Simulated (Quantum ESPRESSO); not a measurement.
# puckered PAs, 1 layer: a series in strain along the first axis, part 2 of 7

Wanted: a table for puckered PAs, 1 layer against strain along the first axis, and what can be fitted to it.

Quantum ESPRESSO 7.5; plane-wave DFT, PBE, GBRV ultrasoft pseudopotentials.

So far. Step 2 (Relaxing cell and ions of the reference):  The last row is no step: it is a fresh SCF in the final cell with a new plane-wave basis, -0 meV from the row before.

**3. Relaxing the ions, -4 %**

Input file m0.relax.in:

```
&control
  prefix = 'm0.relax'
  outdir = './out'
  pseudo_dir = './pseudo'
  nstep = 40
  forc_conv_thr = 0.0003
  calculation = 'relax'
  tstress = .true.
/
&system
  ibrav = 0
  nat = 4
  ntyp = 2
  ecutwfc = 50
  ecutrho = 250
  occupations = 'smearing'
  smearing = 'fd'
  degauss = 0.002
/
&electrons
  conv_thr = 1e-09
  mixing_beta = 0.4
  electron_maxstep = 120
  mixing_mode = 'plain'
/
&ions
/
ATOMIC_SPECIES
  P   30.9738  p_pbe_v1.5.uspp.F.UPF
  As  74.9216  as_pbe_v1.uspp.F.UPF
CELL_PARAMETERS angstrom
  4.50946451328000 0.00000000000000 0.00000000000000
  0.00000000000000 3.50670556300000 0.00000000000000
  0.00000000000000 0.00000000000000 17.36000000000000
ATOMIC_POSITIONS crystal
  P   0.079070294400 0.000000000000 0.437176016100
  As  0.420929705600 0.500000000000 0.432175092800
  As  0.920929705600 0.000000000000 0.567824907200
  P   0.579070294400 0.500000000000 0.562823983900
K_POINTS automatic
  8 8 1 0 0 0
```

Started as:

```console
> OMP_NUM_THREADS=1 mpirun -n 4 pw.x -nk 4 -in m0.relax.in > m0.relax.out
```

The program printed:

```text
[banner, memory and clock lines left out]
Program PWSCF v.7.5 starts
[citation notice left out]

[...]
Message from routine setup:
[...]
bravais-lattice index     =            0
     lattice parameter (alat)  =       8.5217  a.u.
     unit-cell volume          =    1852.5528 (a.u.)^3
     number of atoms/cell      =            4
     number of atomic types    =            2
     number of electrons       =        20.00
     number of Kohn-Sham states=           14
     kinetic-energy cutoff     =      50.0000  Ry
     charge density cutoff     =     250.0000  Ry
     scf convergence threshold =      1.0E-09
     mixing beta               =       0.4000
     number of iterations used =            8  plain     mixing
     energy convergence thresh.=      1.0E-04
     force convergence thresh. =      3.0E-04
     Exchange-correlation= SLA  PW   PBE  PBE
                           (   1   4   3   4   0   0   0)
     nstep                     =           40

[...]
PseudoPot. # 1 for P  read from file:
     ./pseudo/p_pbe_v1.5.uspp.F.UPF
     Pseudo is Ultrasoft + core correction, Zval =  5.0
     Generated by new atomic code, or converted to UPF format
     Using radial grid of  903 points,  6 beta functions with:
                l(1) =   0
                l(2) =   0
                l(3) =   1
                l(4) =   1
                l(5) =   2
                l(6) =   2
     Q(r) pseudized with  8 coefficients,  rinner =    1.300   1.300   1.300
                                                       1.300   1.300

     PseudoPot. # 2 for As read from file:
     ./pseudo/as_pbe_v1.uspp.F.UPF
     Pseudo is Ultrasoft + core correction, Zval =  5.0
     Generated by new atomic code, or converted to UPF format
     Using radial grid of  875 points,  6 beta functions with:
                l(1) =   0
                l(2) =   0
                l(3) =   1
                l(4) =   1
                l(5) =   2
                l(6) =   2
     Q(r) pseudized with  8 coefficients,  rinner =    1.300   1.300   1.300
                                                       1.300   1.300

     atomic species   valence    mass     pseudopotential
     P                 5.00    30.97380     P ( 1.00)
     As                5.00    74.92160     As( 1.00)

      4 Sym. Ops. (no inversion) found ( 2 have fractional translation)

[...]
number of k points=    25  Fermi-Dirac smearing, width (Ry)=  0.0020
[...]
Dense  grid:   123723 G-vectors     FFT dimensions: (  48,  36, 180)

     Smooth grid:    88489 G-vectors     FFT dimensions: (  40,  30, 150)

     Initial potential from superposition of free atoms

     starting charge      19.9992, renormalised to      20.0000

     negative rho (up, down):  1.048E-04 0.000E+00
     Starting wfcs are   16 randomized atomic wfcs

     per-process dynamical memory:    96.3 Mb

     Self-consistent Calculation

     iteration #  1     ecut=    50.00 Ry     beta= 0.40
     Davidson diagonalization with overlap
     ethr =  1.00E-02,  avg # of iterations =  2.7

     Threshold (ethr) on eigenvalues was too large:
     Diagonalizing with lowered threshold

     Davidson diagonalization with overlap
     ethr =  3.36E-04,  avg # of iterations =  2.1

     negative rho (up, down):  1.791E-05 0.000E+00

     total energy              =    -111.54810663 Ry
     estimated scf accuracy    <       0.06775080 Ry

     iteration #  2     ecut=    50.00 Ry     beta= 0.40
[...]
negative rho (up, down):  4.796E-05 0.000E+00

[...]
total energy              =    -111.55139265 Ry
     estimated scf accuracy    <       0.01531618 Ry

     iteration #  3     ecut=    50.00 Ry     beta= 0.40
[...]
negative rho (up, down):  8.906E-05 0.000E+00

[...]
total energy              =    -111.55197189 Ry
     estimated scf accuracy    <       0.00261896 Ry

     iteration #  4     ecut=    50.00 Ry     beta= 0.40
[...]
negative rho (up, down):  1.069E-04 0.000E+00

[...]
total energy              =    -111.55232454 Ry
     estimated scf accuracy    <       0.00009481 Ry

     iteration #  5     ecut=    50.00 Ry     beta= 0.40
[...]
negative rho (up, down):  1.196E-04 0.000E+00

[...]
total energy              =    -111.55245767 Ry
     estimated scf accuracy    <       0.00001187 Ry

     iteration #  6     ecut=    50.00 Ry     beta= 0.40
[...]
negative rho (up, down):  1.271E-04 0.000E+00

[...]
total energy              =    -111.55246451 Ry
     estimated scf accuracy    <       0.00000169 Ry

     iteration #  7     ecut=    50.00 Ry     beta= 0.40
[...]
negative rho (up, down):  1.313E-04 0.000E+00

[...]
total energy              =    -111.55246608 Ry
     estimated scf accuracy    <       0.00000030 Ry

     iteration #  8     ecut=    50.00 Ry     beta= 0.40
[...]
negative rho (up, down):  1.343E-04 0.000E+00

[...]
total energy              =    -111.55246628 Ry
     estimated scf accuracy    <       0.00000003 Ry

     iteration #  9     ecut=    50.00 Ry     beta= 0.40
[...]
negative rho (up, down):  1.361E-04 0.000E+00

[...]
total energy              =    -111.55246631 Ry
     estimated scf accuracy    <          5.8E-09 Ry

     iteration # 10     ecut=    50.00 Ry     beta= 0.40
[...]
negative rho (up, down):  1.388E-04 0.000E+00

[...]
End of self-consistent calculation

          k = 0.0000 0.0000 0.0000 ( 11097 PWs)   bands (ev):

   -15.8833 -13.6079 -10.0808  -6.6243  -6.2452  -5.3289  -4.5587  -2.9597
    -2.8991  -1.1517  -0.5465   0.3278   1.1815   2.2417

          k = 0.0000 0.1607 0.0000 ( 11063 PWs)   bands (ev):

   -15.7166 -13.4356 -10.2676  -6.7985  -6.2683  -5.1923  -5.1623  -3.5352
    -2.8206  -1.2836  -0.3894   1.3728   1.5459   2.1755

[...]
the Fermi energy is    -0.8484 ev

!    total energy              =    -111.55246633 Ry
     estimated scf accuracy    <          2.4E-10 Ry
     smearing contrib. (-TS)   =      -0.00000002 Ry
     internal energy E=F+TS    =    -111.55246630 Ry

     The total energy is F=E-TS. E is the sum of the following terms:
     one-electron contribution =    -259.53481988 Ry
     hartree contribution      =     133.90604142 Ry
     xc contribution           =     -74.85710745 Ry
     ewald contribution        =      88.93341961 Ry

     convergence has been achieved in  10 iterations

     negative rho (up, down):  1.388E-04 0.000E+00

     Forces acting on atoms (cartesian axes, Ry/au):

     atom    1 type  1   force =    -0.02230567   -0.00000000   -0.00133200
     atom    2 type  2   force =     0.02230567    0.00000000   -0.00549685
     atom    3 type  2   force =     0.02230567    0.00000000    0.00549685
     atom    4 type  1   force =    -0.02230567    0.00000000    0.00133200

     Total force =     0.045323     Total SCF correction =     0.000024

     Computing stress (Cartesian axis) and pressure

     negative rho (up, down):  1.388E-04 0.000E+00
          total   stress  (Ry/bohr**3)                   (kbar)     P=        8.75
   0.00010079   0.00000000   0.00000000           14.83        0.00        0.00
   0.00000000   0.00006201   0.00000000            0.00        9.12        0.00
   0.00000000   0.00000000   0.00001565            0.00        0.00        2.30

     BFGS Geometry Optimization
     Energy error            =      2.1E-03 Ry
     Gradient error          =      2.2E-02 Ry/Bohr

     number of scf cycles    =   1
     number of bfgs steps    =   0

     energy             new  =    -111.5524663278 Ry

     new trust radius        =       0.0229729911 bohr
     new conv_thr            =       0.0000000010 Ry

ATOMIC_POSITIONS (crystal)
P                0.0764527656       -0.0000000000        0.4371354134
As               0.4235472344        0.5000000000        0.4320075348
As               0.9235472344        0.0000000000        0.5679924652
P                0.5764527656        0.5000000000        0.5628645866

[...]
NEW-OLD atomic charge density approx. for the potential

     negative rho (up, down):  1.398E-04 0.000E+00

     per-process dynamical memory:   104.4 Mb

[...]
!    total energy              =    -111.55410610 Ry
[...]
Total force =     0.027312     Total SCF correction =     0.000011
[...]
number of bfgs steps    =   1
[...]
energy             new  =    -111.5541061039 Ry
[...]
new trust radius        =       0.0252702902 bohr
[...]
!    total energy              =    -111.55499766 Ry
[...]
Total force =     0.009611     Total SCF correction =     0.000008
[...]
number of bfgs steps    =   2
[...]
energy             new  =    -111.5549976572 Ry
[...]
new trust radius        =       0.0137776518 bohr
[...]
!    total energy              =    -111.55513068 Ry
[...]
Total force =     0.003219     Total SCF correction =     0.000011
[...]
number of bfgs steps    =   3
[...]
energy             new  =    -111.5551306811 Ry
[...]
new trust radius        =       0.0030373125 bohr
[...]
!    total energy              =    -111.55514101 Ry
[...]
Total force =     0.002517     Total SCF correction =     0.000000
[...]
number of bfgs steps    =   4
[...]
energy             new  =    -111.5551410146 Ry
[...]
new trust radius        =       0.0033410438 bohr
[...]
!    total energy              =    -111.55514999 Ry
[...]
Total force =     0.001888     Total SCF correction =     0.000001
[...]
number of bfgs steps    =   5
[...]
energy             new  =    -111.5551499871 Ry
[...]
new trust radius        =       0.0050115657 bohr
[...]
!    total energy              =    -111.55515873 Ry
[...]
Total force =     0.001779     Total SCF correction =     0.000000
[...]
number of bfgs steps    =   6
[...]
energy             new  =    -111.5551587256 Ry
[...]
new trust radius        =       0.0049941286 bohr
[...]
!    total energy              =    -111.55516541 Ry
[...]
Total force =     0.002267     Total SCF correction =     0.000003
[...]
number of bfgs steps    =   7
[...]
energy             new  =    -111.5551654147 Ry
[...]
new trust radius        =       0.0054935415 bohr
[...]
!    total energy              =    -111.55517384 Ry
[...]
Total force =     0.002691     Total SCF correction =     0.000002
[...]
number of bfgs steps    =   8
[...]
energy             new  =    -111.5551738383 Ry
[...]
new trust radius        =       0.0082403123 bohr
[...]
!    total energy              =    -111.55518776 Ry
[...]
Total force =     0.002938     Total SCF correction =     0.000004
[...]
number of bfgs steps    =   9
[...]
energy             new  =    -111.5551877561 Ry
[...]
new trust radius        =       0.0123604684 bohr
[...]
Self-consistent Calculation

     iteration #  1     ecut=    50.00 Ry     beta= 0.40
     Davidson diagonalization with overlap
     ethr =  1.00E-06,  avg # of iterations =  4.0

     Threshold (ethr) on eigenvalues was too large:
     Diagonalizing with lowered threshold

     Davidson diagonalization with overlap
     ethr =  5.27E-08,  avg # of iterations =  5.9

     negative rho (up, down):  1.367E-04 0.000E+00

     total energy              =    -111.55520449 Ry
     estimated scf accuracy    <       0.00001142 Ry

[...]
iteration #  9     ecut=    50.00 Ry     beta= 0.40
[...]
negative rho (up, down):  1.357E-04 0.000E+00

[...]
End of self-consistent calculation

          k = 0.0000 0.0000 0.0000 ( 11097 PWs)   bands (ev):

   -15.6647 -13.3655 -10.0536  -6.6924  -6.1366  -5.3474  -4.2608  -2.9703
    -2.6212  -1.2636  -0.5012   0.6481   1.4434   2.2044

          k = 0.0000 0.1607 0.0000 ( 11063 PWs)   bands (ev):

   -15.4999 -13.1958 -10.2250  -6.8727  -6.1038  -5.1990  -4.8767  -3.2384
    -2.8705  -1.3766  -0.3495   1.3345   1.8333   2.2944

[...]
the Fermi energy is    -0.8269 ev

!    total energy              =    -111.55520532 Ry
     estimated scf accuracy    <          1.8E-12 Ry
     smearing contrib. (-TS)   =      -0.00000001 Ry
     internal energy E=F+TS    =    -111.55520531 Ry

     The total energy is F=E-TS. E is the sum of the following terms:
     one-electron contribution =    -257.68342821 Ry
     hartree contribution      =     133.02875835 Ry
     xc contribution           =     -74.79709718 Ry
     ewald contribution        =      87.89656173 Ry

     convergence has been achieved in   9 iterations

     negative rho (up, down):  1.357E-04 0.000E+00

     Forces acting
```

Wall time 5 min (4 MPI ranks of Intel Xeon Platinum 8559C (Emerald Rapids), shared host); peak memory 0.93 GiB.

Step by step:

```csv
step,energy less that of the first step (eV),largest force (eV/Å)
1,0.0000,0.5907
2,-0.0223,0.3611
3,-0.0344,0.1376
4,-0.0363,0.0569
5,-0.0364,0.0438
6,-0.0365,0.0290
7,-0.0366,0.0310
8,-0.0367,0.0408
9,-0.0368,0.0463
10,-0.0370,0.0473
11,-0.0373,0.0385
12,-0.0374,0.0185
13,-0.0374,0.0073
```

The atoms that moved most (Å):

```csv
atom,dx,dy,dz,length
As2,0.029,0.000,-0.037,0.047
As3,0.029,0.000,0.037,0.047
P4,-0.029,0.000,-0.017,0.034
P1,-0.029,0.000,0.017,0.034
```

The relaxed structure:

```cif
data_structure
_symmetry_space_group_name_H-M 'P 1'
_symmetry_Int_Tables_number 1
_cell_length_a 4.5095
_cell_length_b 3.5067
_cell_length_c 17.3600
_cell_angle_alpha 90.000
_cell_angle_beta 90.000
_cell_angle_gamma 90.000
_cell_volume 274.52
loop_
_atom_site_label
_atom_site_type_symbol
_atom_site_fract_x
_atom_site_fract_y
_atom_site_fract_z
_atom_site_occupancy
P1 P 0.07268 0.00000 0.43816 1
As2 As 0.42732 0.50000 0.43004 1
As3 As 0.92732 0.00000 0.56996 1
P4 P 0.57268 0.50000 0.56184 1
```

The relaxation lowers the energy by 9 meV an atom.

Numbers from this step:

* free energy: -1517.7861 eV
* Fermi energy: -0.8178 eV

(Part 2 of 7 ends here.)

[Logs are printed without paths, hosts, clocks, repeated set-up lines and the standing remarks that a program may print on its own settings, such as how far it seeks lower states.]

[Hosts, paths, dates, database ids (printed as entryN), source tags and the programs' standing remarks are cut or masked in the printed files.]

[Maps of the electrostatic potential energy from the unnamed code leave out the sawtooth potential of an applied field or a dipole correction, so their vacuum need not be flat; planar profiles and work functions include it.]
